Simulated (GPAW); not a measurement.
## STM contrast on 1T-PdS2 monolayer

Wanted: filled- and empty-state images of 1T-PdS2 monolayer, with its work function.

Calculated with GPAW 26.7.0; GPAW, PAW setups; layer in a repeated cell with vacuum, relaxation of atoms and in-plane cell, in the first sound run; inputs show where later runs differ.

This is a report of a sequence of runs, with most program output left out.

### Step 1. Set-up

The cell holds 3 atoms: 2 S and 1 Pd. Cell: a = 3.550 Å, b = 3.550 Å, c = 20.178 Å, α = 90.0°, β = 90.0°, γ = 120.0°. Vacuum lies along c.

### Step 2. Relaxing the atoms

Forces are removed first; all later runs use this geometry.

Input file run.py:

```python
import json
import numpy as np
from ase import Atoms
from ase.filters import FrechetCellFilter
from ase.optimize import BFGS
from gpaw import GPAW, PW

slab = Atoms(
    ['S', 'Pd', 'S'],
    positions=[
        [1.77500, 1.02480, 9.00000],
        [0.00000, 0.00000, 10.08913],
        [-0.00000, 2.04959, 11.17826]],
    cell=[[3.55, 0.0, 0.0], [-1.775, 3.07439, 0.0], [0.0, 0.0, 20.1783]],
    pbc=[True, True, True])

slab.calc = GPAW(mode=PW(600), xc='PBE', kpts={'size': (9, 9, 1), 'gamma': True},
                 occupations={'name': 'fermi-dirac', 'width': 0.05}, nbands='160%',
                 convergence={'density': 1e-05}, maxiter=200,
                 symmetry={'tolerance': 1e-3}, txt='slab.txt')
result = {}
# The in-plane cell is free; stress needs a cell that repeats along all three vectors
path = []
opt = BFGS(FrechetCellFilter(slab, mask=[1, 1, 0, 0, 0, 1]), maxstep=0.2)
opt.attach(lambda: path.append((slab.get_potential_energy(), slab.positions.tolist(), slab.get_forces().tolist())))
result['relaxed'] = bool(opt.run(fmax=0.02, steps=45))
result['path'] = path
result['cell'] = slab.cell.tolist()
print('in-plane lattice', slab.cell.cellpar().round(4)[[0, 1, 5]])
energy = slab.get_potential_energy()
fermi = slab.calc.get_fermi_level()
v = slab.calc.get_electrostatic_potential().mean((0, 1)) - fermi
n = slab.calc.get_pseudo_density().mean((0, 1))
L = slab.cell[2, 2]
z = np.arange(len(v)) * L / len(v)
low, high = slab.positions[:, 2].min(), slab.positions[:, 2].max()
below, above = np.interp([low - 6.8, high + 6.8], z, v)
slopes = [np.interp(x, z, np.gradient(v, z)) for x in (low - 6.8, high + 6.8)]
eps = np.array([[slab.calc.get_eigenvalues(k, s) for k in range(len(slab.calc.get_ibz_k_points()))]
                for s in range(slab.calc.get_number_of_spins())]) - fermi
top, bottom = eps[eps < 0].max(), eps[eps > 0].min()
dipole = slab.get_dipole_moment()[2]
print(f'energy {energy:.4f} eV, Fermi level {fermi:.4f} eV, dipole {dipole:.5f} e A')
print(f'potential 6.8 A off the faces, from the Fermi level: lower {below:.4f} eV, upper {above:.4f} eV')
print(f'slope of the potential there: lower {slopes[0]:.5f}, upper {slopes[1]:.5f} eV/A')
print(f'nearest levels on the mesh: {top:.4f} and {bottom:.4f} eV')
print('magnetic moment', round(slab.get_magnetic_moment(), 3))
result.update(energy=energy, fermi=fermi, dipole=dipole, below=below, above=above, slopes=slopes, edges=[top, bottom],
              z=z.tolist(), v=v.tolist(), n=n.tolist(), positions=slab.positions.tolist(),
              forces=slab.get_forces(apply_constraint=False).tolist(), moments=slab.get_magnetic_moments().tolist())
json.dump(result, open('result.json', 'w'))
```

Command:

```
$ OMP_NUM_THREADS=1 OPENBLAS_NUM_THREADS=1 python run.py
```

Elapsed: 5.5 min, on 1 thread of Arm Neoverse V2, shared host; peak memory 0.39 GiB.

Numbers from this step:

* dipole along the normal: -3.75e-4 e·Å
* levels nearest the Fermi level on the mesh: -0.6207, 0.6066 eV from the Fermi level

The electrostatic potential energy of an electron (without an applied field's), less the Fermi level, planar mean by z:

```csv
z (Å),"electrostatic potential energy of an electron (without an applied field's), less the Fermi level, planar mean (eV)"
0.0,5.73
0.5,5.73
1.0,5.73
1.5,5.73
2.0,5.73
2.5,5.73
3.0,5.73
3.5,5.73
4.0,5.73
4.5,5.73
5.0,5.73
5.5,5.72
6.0,5.72
6.5,5.69
7.0,5.58
7.5,5.08
8.0,2.70
8.5,-6.66
9.0,-13.3
9.5,-7.15
10.0,-13.6
10.5,-9.06
11.0,-9.60
11.5,-11.9
12.0,0.565
12.5,4.60
13.0,5.49
13.5,5.68
14.0,5.72
14.5,5.73
15.0,5.73
15.5,5.73
16.0,5.73
16.5,5.73
17.0,5.73
17.5,5.73
18.0,5.73
18.5,5.73
19.0,5.73
19.5,5.73
20.0,5.73
```

Table of pseudo valence density, planar mean by z:

```csv
z (Å),"pseudo valence density, planar mean (e/Å³)"
5.5,8.2e-5
6.0,3.5e-4
6.5,0.00158
7.0,0.00736
7.5,0.0352
8.0,0.150
8.5,0.332
9.0,0.403
9.5,0.611
10.0,1.61
10.5,0.872
11.0,0.472
11.5,0.336
12.0,0.223
12.5,0.0607
13.0,0.0128
13.5,0.00271
14.0,6.0e-4
14.5,1.4e-4
```

The relaxation lowered the energy of the cell by 0.281 eV (energies extrapolated to zero smearing; the optimiser's log prints free energies). The largest force left on a free atom is 0.012 eV/Å.

### Step 3. The slab's potential

With the geometry fixed, the planar mean of the potential gives the vacuum level on each side.

This step: GPAW, PAW setups; slab in vacuum (GPAW 26.7.0).

The cell differs from the one that the last finished run ended in (c 20.178 → 20.491 Å).

Input file run.py:

```python
import json
import numpy as np
from ase import Atoms
from ase.dft.stm import STM
from gpaw import GPAW, PW

slab = Atoms(
    ['S', 'Pd', 'S'],
    positions=[
        [1.77683, 1.02586, 9.00000],
        [-0.00000, -0.00000, 10.24574],
        [-0.00000, 2.05171, 11.49148]],
    cell=[[3.55367, 0.0, 0.0], [-1.77683, 3.07757, 0.0], [0.0, 0.0, 20.4915]],
    pbc=[True, True, False])

slab.calc = GPAW(mode=PW(400), xc='PBE', kpts={'size': (9, 9, 1), 'gamma': True},
                 occupations={'name': 'fermi-dirac', 'width': 0.05}, nbands='160%',
                 convergence={'density': 1e-05}, maxiter=200,
                 poissonsolver={'dipolelayer': 'xy'},
                 symmetry={'tolerance': 1e-3}, txt='slab.txt')
result = {}
energy = slab.get_potential_energy()
fermi = slab.calc.get_fermi_level()
v = slab.calc.get_electrostatic_potential().mean((0, 1)) - fermi
n = slab.calc.get_pseudo_density().mean((0, 1))
L = slab.cell[2, 2]
z = np.arange(len(v)) * L / len(v)
low, high = slab.positions[:, 2].min(), slab.positions[:, 2].max()
below, above = np.interp([low - 6.8, high + 6.8], z, v)
slopes = [np.interp(x, z, np.gradient(v, z)) for x in (low - 6.8, high + 6.8)]
eps = np.array([[slab.calc.get_eigenvalues(k, s) for k in range(len(slab.calc.get_ibz_k_points()))]
                for s in range(slab.calc.get_number_of_spins())]) - fermi
top, bottom = eps[eps < 0].max(), eps[eps > 0].min()
dipole = slab.get_dipole_moment()[2]
print(f'energy {energy:.4f} eV, Fermi level {fermi:.4f} eV, dipole {dipole:.5f} e A')
print(f'potential 6.8 A off the faces, from the Fermi level: lower {below:.4f} eV, upper {above:.4f} eV')
print(f'slope of the potential there: lower {slopes[0]:.5f}, upper {slopes[1]:.5f} eV/A')
print(f'nearest levels on the mesh: {top:.4f} and {bottom:.4f} eV')
print('magnetic moment', round(slab.get_magnetic_moment(), 3))
result.update(energy=energy, fermi=fermi, dipole=dipole, below=below, above=above, slopes=slopes, edges=[top, bottom],
              z=z.tolist(), v=v.tolist(), n=n.tolist(), positions=slab.positions.tolist(),
              forces=slab.get_forces(apply_constraint=False).tolist(), moments=slab.get_magnetic_moments().tolist())

# Images need the states of the whole zone, up to time reversal
slab.calc = slab.calc.fixed_density(symmetry={'point_group': False}, txt='states.txt', nbands='250%',
                                    convergence={'bands': 'CBM+1.3'})
stm = STM(slab)
result['stm'] = []
for bias in [-1.0, 1.0]:
    height = high + 3.5
    current = stm.get_averaged_current(bias, height)
    x, y, h = stm.scan(bias, current)
    i, f = divmod(height / L * stm.ldos.shape[2], 1)
    I = abs((1 - f) * stm.ldos[:, :, int(i)] + f * stm.ldos[:, :, int(i) + 1])
    print(f'bias {bias} V: mean current at 3.5 A {current:.4e}, corrugation {np.ptp(h):.4f} A')
    result['stm'].append(dict(bias=bias, current=current, h=(h - high).tolist(), I=I.tolist()))
json.dump(result, open('result.json', 'w'))
```

Wall time 1.9 min (1 thread); peak memory 0.35 GiB.

This step gave:

| Item | Value |
| --- | --- |
| dipole along the normal | -1.68e-4 e·Å |
| levels nearest the Fermi level on the mesh | -0.6218, 0.6075 eV from the Fermi level |
| upper work function | 5.730 eV |
| lower work function | 5.727 eV |
| corrugation -1 | 0.2243 Å |
| corrugation 1 | 0.1359 Å |
| upper ionisation energy | 6.352 eV |

Electrostatic potential energy of an electron (without an applied field's), less the Fermi level, planar mean against z:

| z (Å) | electrostatic potential energy of an electron (without an applied field's), less the Fermi level, planar mean (eV) |
| --- | --- |
| 0.0 | 5.73 |
| 0.5 | 5.73 |
| 1.0 | 5.73 |
| 1.5 | 5.73 |
| 2.0 | 5.73 |
| 2.5 | 5.73 |
| 3.0 | 5.73 |
| 3.5 | 5.73 |
| 4.0 | 5.73 |
| 4.5 | 5.73 |
| 5.0 | 5.73 |
| 5.5 | 5.73 |
| 6.0 | 5.72 |
| 6.5 | 5.71 |
| 7.0 | 5.64 |
| 7.5 | 5.32 |
| 8.0 | 3.86 |
| 8.5 | -2.57 |
| 9.0 | -14.5 |
| 9.5 | -7.31 |
| 10.0 | -11.7 |
| 10.5 | -11.5 |
| 11.0 | -7.40 |
| 11.5 | -14.5 |
| 12.0 | -2.38 |
| 12.5 | 3.91 |
| 13.0 | 5.34 |
| 13.5 | 5.64 |
| 14.0 | 5.71 |
| 14.5 | 5.73 |
| 15.0 | 5.73 |
| 15.5 | 5.73 |
| 16.0 | 5.73 |
| 16.5 | 5.73 |
| 17.0 | 5.73 |
| 17.5 | 5.73 |
| 18.0 | 5.73 |
| 18.5 | 5.73 |
| 19.0 | 5.73 |
| 19.5 | 5.73 |
| 20.0 | 5.73 |

The pseudo valence density, planar mean by z:

```
z (Å)  pseudo valence density, planar mean (e/Å³)
  5.5                                      5.2e-5
  6.0                                      2.2e-4
  6.5                                     0.00101
  7.0                                     0.00454
  7.5                                      0.0216
  8.0                                       0.100
  8.5                                       0.292
  9.0                                       0.346
  9.5                                       0.525
 10.0                                        1.29
 10.5                                        1.27
 11.0                                       0.522
 11.5                                       0.343
 12.0                                       0.289
 12.5                                      0.0977
 13.0                                      0.0209
 13.5                                     0.00444
 14.0                                      9.9e-4
 14.5                                      2.2e-4
 15.0                                      5.1e-5
```

Tip height over the top atom over a1 and a2. Sample bias -1 V, constant current at the mean current 3.5 Å over the top atom.

Ten even steps from '0' (3.39 Å) to '9' (3.62 Å):
```
001245667766542100
112456778776542110
124678888887642111
245789999987542212
356899999986532222
467899999876432223
567899998765322223
678899988764322234
677899877643222234
667888766432212234
566776654321111234
455655433221112233
344443322211112223
222222222221222222
111122222222222222
101112223333322211
000122334444332210
001123456665432110
```
Columns: a1 from 0 to 0.944; rows upwards: a2 from 0 to 0.944.

Local density of states summed over the bias window over a1 and a2. Sample bias -1 V, constant height 3.5 Å over the top atom.

Values in units of 1e-5 arbitrary, 12 rows by 16 columns, each cell a mean:
```
1.1 1.1 1.2 1.3 1.4 1.5 1.5 1.6 1.6 1.5 1.5 1.4 1.3 1.2 1.1 1.1
1.2 1.2 1.3 1.5 1.6 1.6 1.7 1.7 1.7 1.6 1.5 1.4 1.3 1.2 1.1 1.1
1.3 1.4 1.5 1.6 1.7 1.8 1.8 1.8 1.7 1.6 1.5 1.4 1.3 1.2 1.2 1.2
1.3 1.5 1.6 1.7 1.8 1.9 1.9 1.8 1.7 1.6 1.4 1.3 1.2 1.2 1.2 1.2
1.4 1.6 1.7 1.8 1.8 1.9 1.8 1.7 1.6 1.5 1.4 1.3 1.2 1.2 1.2 1.3
1.5 1.6 1.7 1.7 1.8 1.7 1.7 1.6 1.5 1.4 1.3 1.2 1.2 1.2 1.3 1.4
1.4 1.5 1.6 1.6 1.6 1.6 1.5 1.4 1.3 1.2 1.2 1.2 1.2 1.2 1.3 1.4
1.4 1.4 1.5 1.5 1.4 1.4 1.3 1.3 1.2 1.2 1.2 1.1 1.2 1.2 1.3 1.3
1.3 1.3 1.3 1.3 1.3 1.3 1.2 1.2 1.2 1.2 1.2 1.2 1.2 1.2 1.2 1.2
1.2 1.2 1.2 1.2 1.2 1.2 1.2 1.2 1.2 1.2 1.2 1.2 1.2 1.2 1.2 1.2
1.1 1.1 1.1 1.1 1.2 1.2 1.3 1.3 1.3 1.3 1.3 1.3 1.2 1.2 1.2 1.1
1.0 1.1 1.1 1.2 1.2 1.3 1.4 1.4 1.4 1.4 1.4 1.3 1.2 1.2 1.1 1.1
```
Columns: a1 from 0 to 0.944; rows upwards: a2 from 0 to 0.944.

Tip height over the top atom over a1 and a2. Sample bias 1 V, constant current at the mean current 3.5 Å over the top atom.

Values in Å, 12 rows by 16 columns, each cell a mean:
```
3.43 3.44 3.45 3.47 3.50 3.52 3.53 3.53 3.53 3.52 3.51 3.49 3.47 3.45 3.44 3.43
3.44 3.46 3.48 3.50 3.52 3.53 3.54 3.55 3.54 3.53 3.51 3.49 3.47 3.45 3.44 3.44
3.47 3.49 3.51 3.53 3.55 3.56 3.56 3.56 3.55 3.53 3.51 3.49 3.47 3.46 3.46 3.46
3.50 3.51 3.53 3.55 3.56 3.57 3.57 3.56 3.54 3.53 3.51 3.50 3.48 3.48 3.48 3.48
3.52 3.53 3.54 3.55 3.56 3.56 3.56 3.55 3.53 3.52 3.51 3.50 3.49 3.48 3.49 3.50
3.52 3.53 3.54 3.55 3.55 3.55 3.54 3.53 3.52 3.52 3.51 3.49 3.49 3.49 3.50 3.51
3.52 3.52 3.52 3.53 3.53 3.52 3.52 3.52 3.51 3.51 3.50 3.49 3.49 3.50 3.51 3.52
3.51 3.51 3.51 3.51 3.51 3.51 3.51 3.50 3.50 3.50 3.49 3.49 3.49 3.50 3.50 3.50
3.48 3.47 3.47 3.47 3.48 3.48 3.49 3.49 3.49 3.49 3.49 3.49 3.49 3.49 3.49 3.48
3.45 3.45 3.45 3.45 3.47 3.48 3.48 3.49 3.50 3.50 3.50 3.49 3.49 3.48 3.47 3.46
3.43 3.43 3.44 3.45 3.46 3.48 3.49 3.50 3.51 3.52 3.51 3.49 3.48 3.47 3.45 3.44
3.43 3.43 3.44 3.45 3.47 3.49 3.51 3.52 3.52 3.52 3.51 3.49 3.48 3.45 3.44 3.43
```
Columns: a1 from 0 to 0.944; rows upwards: a2 from 0 to 0.944.

Local density of states summed over the bias window over a1 and a2. Sample bias 1 V, constant height 3.5 Å over the top atom.

Ten even steps from '_' (1.17 × 1e-5 arbitrary) to '@' (1.63 × 1e-5 arbitrary):
```
____..::--==++********++==--::..____
__..::--==++****##****++==--::..____
..::--==++**##%%%%##**++==--::..____
::--==++**##%%@@%%##**++==--::......
--==++**##%%@@@@%%##**++==--::::::::
==++**##%%@@@@@@%%##**++==----::----
++****%%@@@@@@@@%%****++==--------==
++**##%%%%%%%%%%##**++++==------==++
++****########****++++++==----==++++
++**************++++++====--====++++
++++++++++++++++++++====----====++++
======================------========
------------------------------------
::::::::::::--------======--------::
..........::::----========----::::..
________..::----==++++++==----::..__
________..::--==++++++++==--::..____
______..::--==++++++++++==--::..____
```
Columns: a1 from 0 to 0.944; rows upwards: a2 from 0 to 0.944.

The layer is gapped, so the Fermi level lies somewhere inside the gap, set by smearing and numerics, and these work functions are no property of the material; the band edges below the vacuum level are. The potential is flat to 3.0e-5 eV/Å where it is read, so the vacuum is wide enough.

### Step 4. A changed run

One more run, with changed settings.

run.py, as its differences from that of step 3:

```diff
@@ -3,3 +3,2 @@
 from ase import Atoms
-from ase.dft.stm import STM
 from gpaw import GPAW, PW
@@ -15,5 +14,5 @@
 
-slab.calc = GPAW(mode=PW(400), xc='PBE', kpts={'size': (9, 9, 1), 'gamma': True},
+slab.calc = GPAW(mode=PW(400), xc='pbe96', kpts={'size': (9, 9, 1), 'gamma': True},
                  occupations={'name': 'fermi-dirac', 'width': 0.05}, nbands='160%',
-                 convergence={'density': 1e-05}, maxiter=200,
+                 convergence={'density': 1e-05}, maxiter=50,
                  poissonsolver={'dipolelayer': 'xy'},
@@ -42,16 +41,2 @@
               forces=slab.get_forces(apply_constraint=False).tolist(), moments=slab.get_magnetic_moments().tolist())
-
-# Images need the states of the whole zone, up to time reversal
-slab.calc = slab.calc.fixed_density(symmetry={'point_group': False}, txt='states.txt', nbands='250%',
-                                    convergence={'bands': 'CBM+1.3'})
-stm = STM(slab)
-result['stm'] = []
-for bias in [-1.0, 1.0]:
-    height = high + 3.5
-    current = stm.get_averaged_current(bias, height)
-    x, y, h = stm.scan(bias, current)
-    i, f = divmod(height / L * stm.ldos.shape[2], 1)
-    I = abs((1 - f) * stm.ldos[:, :, int(i)] + f * stm.ldos[:, :, int(i) + 1])
-    print(f'bias {bias} V: mean current at 3.5 A {current:.4e}, corrugation {np.ptp(h):.4f} A')
-    result['stm'].append(dict(bias=bias, current=current, h=(h - high).tolist(), I=I.tolist()))
 json.dump(result, open('result.json', 'w'))
```

Wall time 0.61 s (1 thread); peak memory 0.1 GiB.

The input was rejected at the start.

The program's message: “NameError: Unknown functional: pbe96.”

The change that led to it: xc = "pbe96".

### Step 5. Outcome

| Property | Result |
| --- | --- |
| work function, both faces (Fermi level placed in the gap by the smearing) | 5.73 eV |
| ionisation energy from the upper face (highest filled level on the mesh) | 6.35 eV |
| electron affinity from the upper face (lowest empty Kohn-Sham level on the mesh) | 5.12 eV |
| dipole along the normal | -1.7e-4 e Å |
| corrugation at -1 V | 0.224 Å |
| corrugation at 1 V | 0.136 Å |

What this shows: The corrugation at constant current is largest at -1 V, where the tip height varies by 0.22 Å over the cell. Negative sample bias images filled states, positive bias empty ones. The levels nearest the Fermi level on the mesh lie 1.23 eV apart, so the slab is gapped there: the smearing puts the Fermi level inside the gap, and from either face the ionisation energy is the work function plus 0.62 eV. Both are Kohn-Sham levels on the mesh, and semilocal gaps are too small, so the affinity tends to come out too large and the ionisation energy too small. The images are of Tersoff-Hamann type: an s-wave tip, no tip-sample forces, heights closer than in a microscope. Biases count from a Fermi level whose place in the gap is arbitrary, so only their reach past the band edges has a meaning. The layer's cell and atoms come from the relaxation; spin-orbit coupling and temperature are left out.

[Logs are printed without paths, hosts, clocks, repeated set-up lines and the standing remarks that a program may print on its own settings, such as how far it seeks lower states.]

[Hosts, paths, dates, database ids (printed as entryN), source tags and the programs' standing remarks are cut or masked in the printed files.]
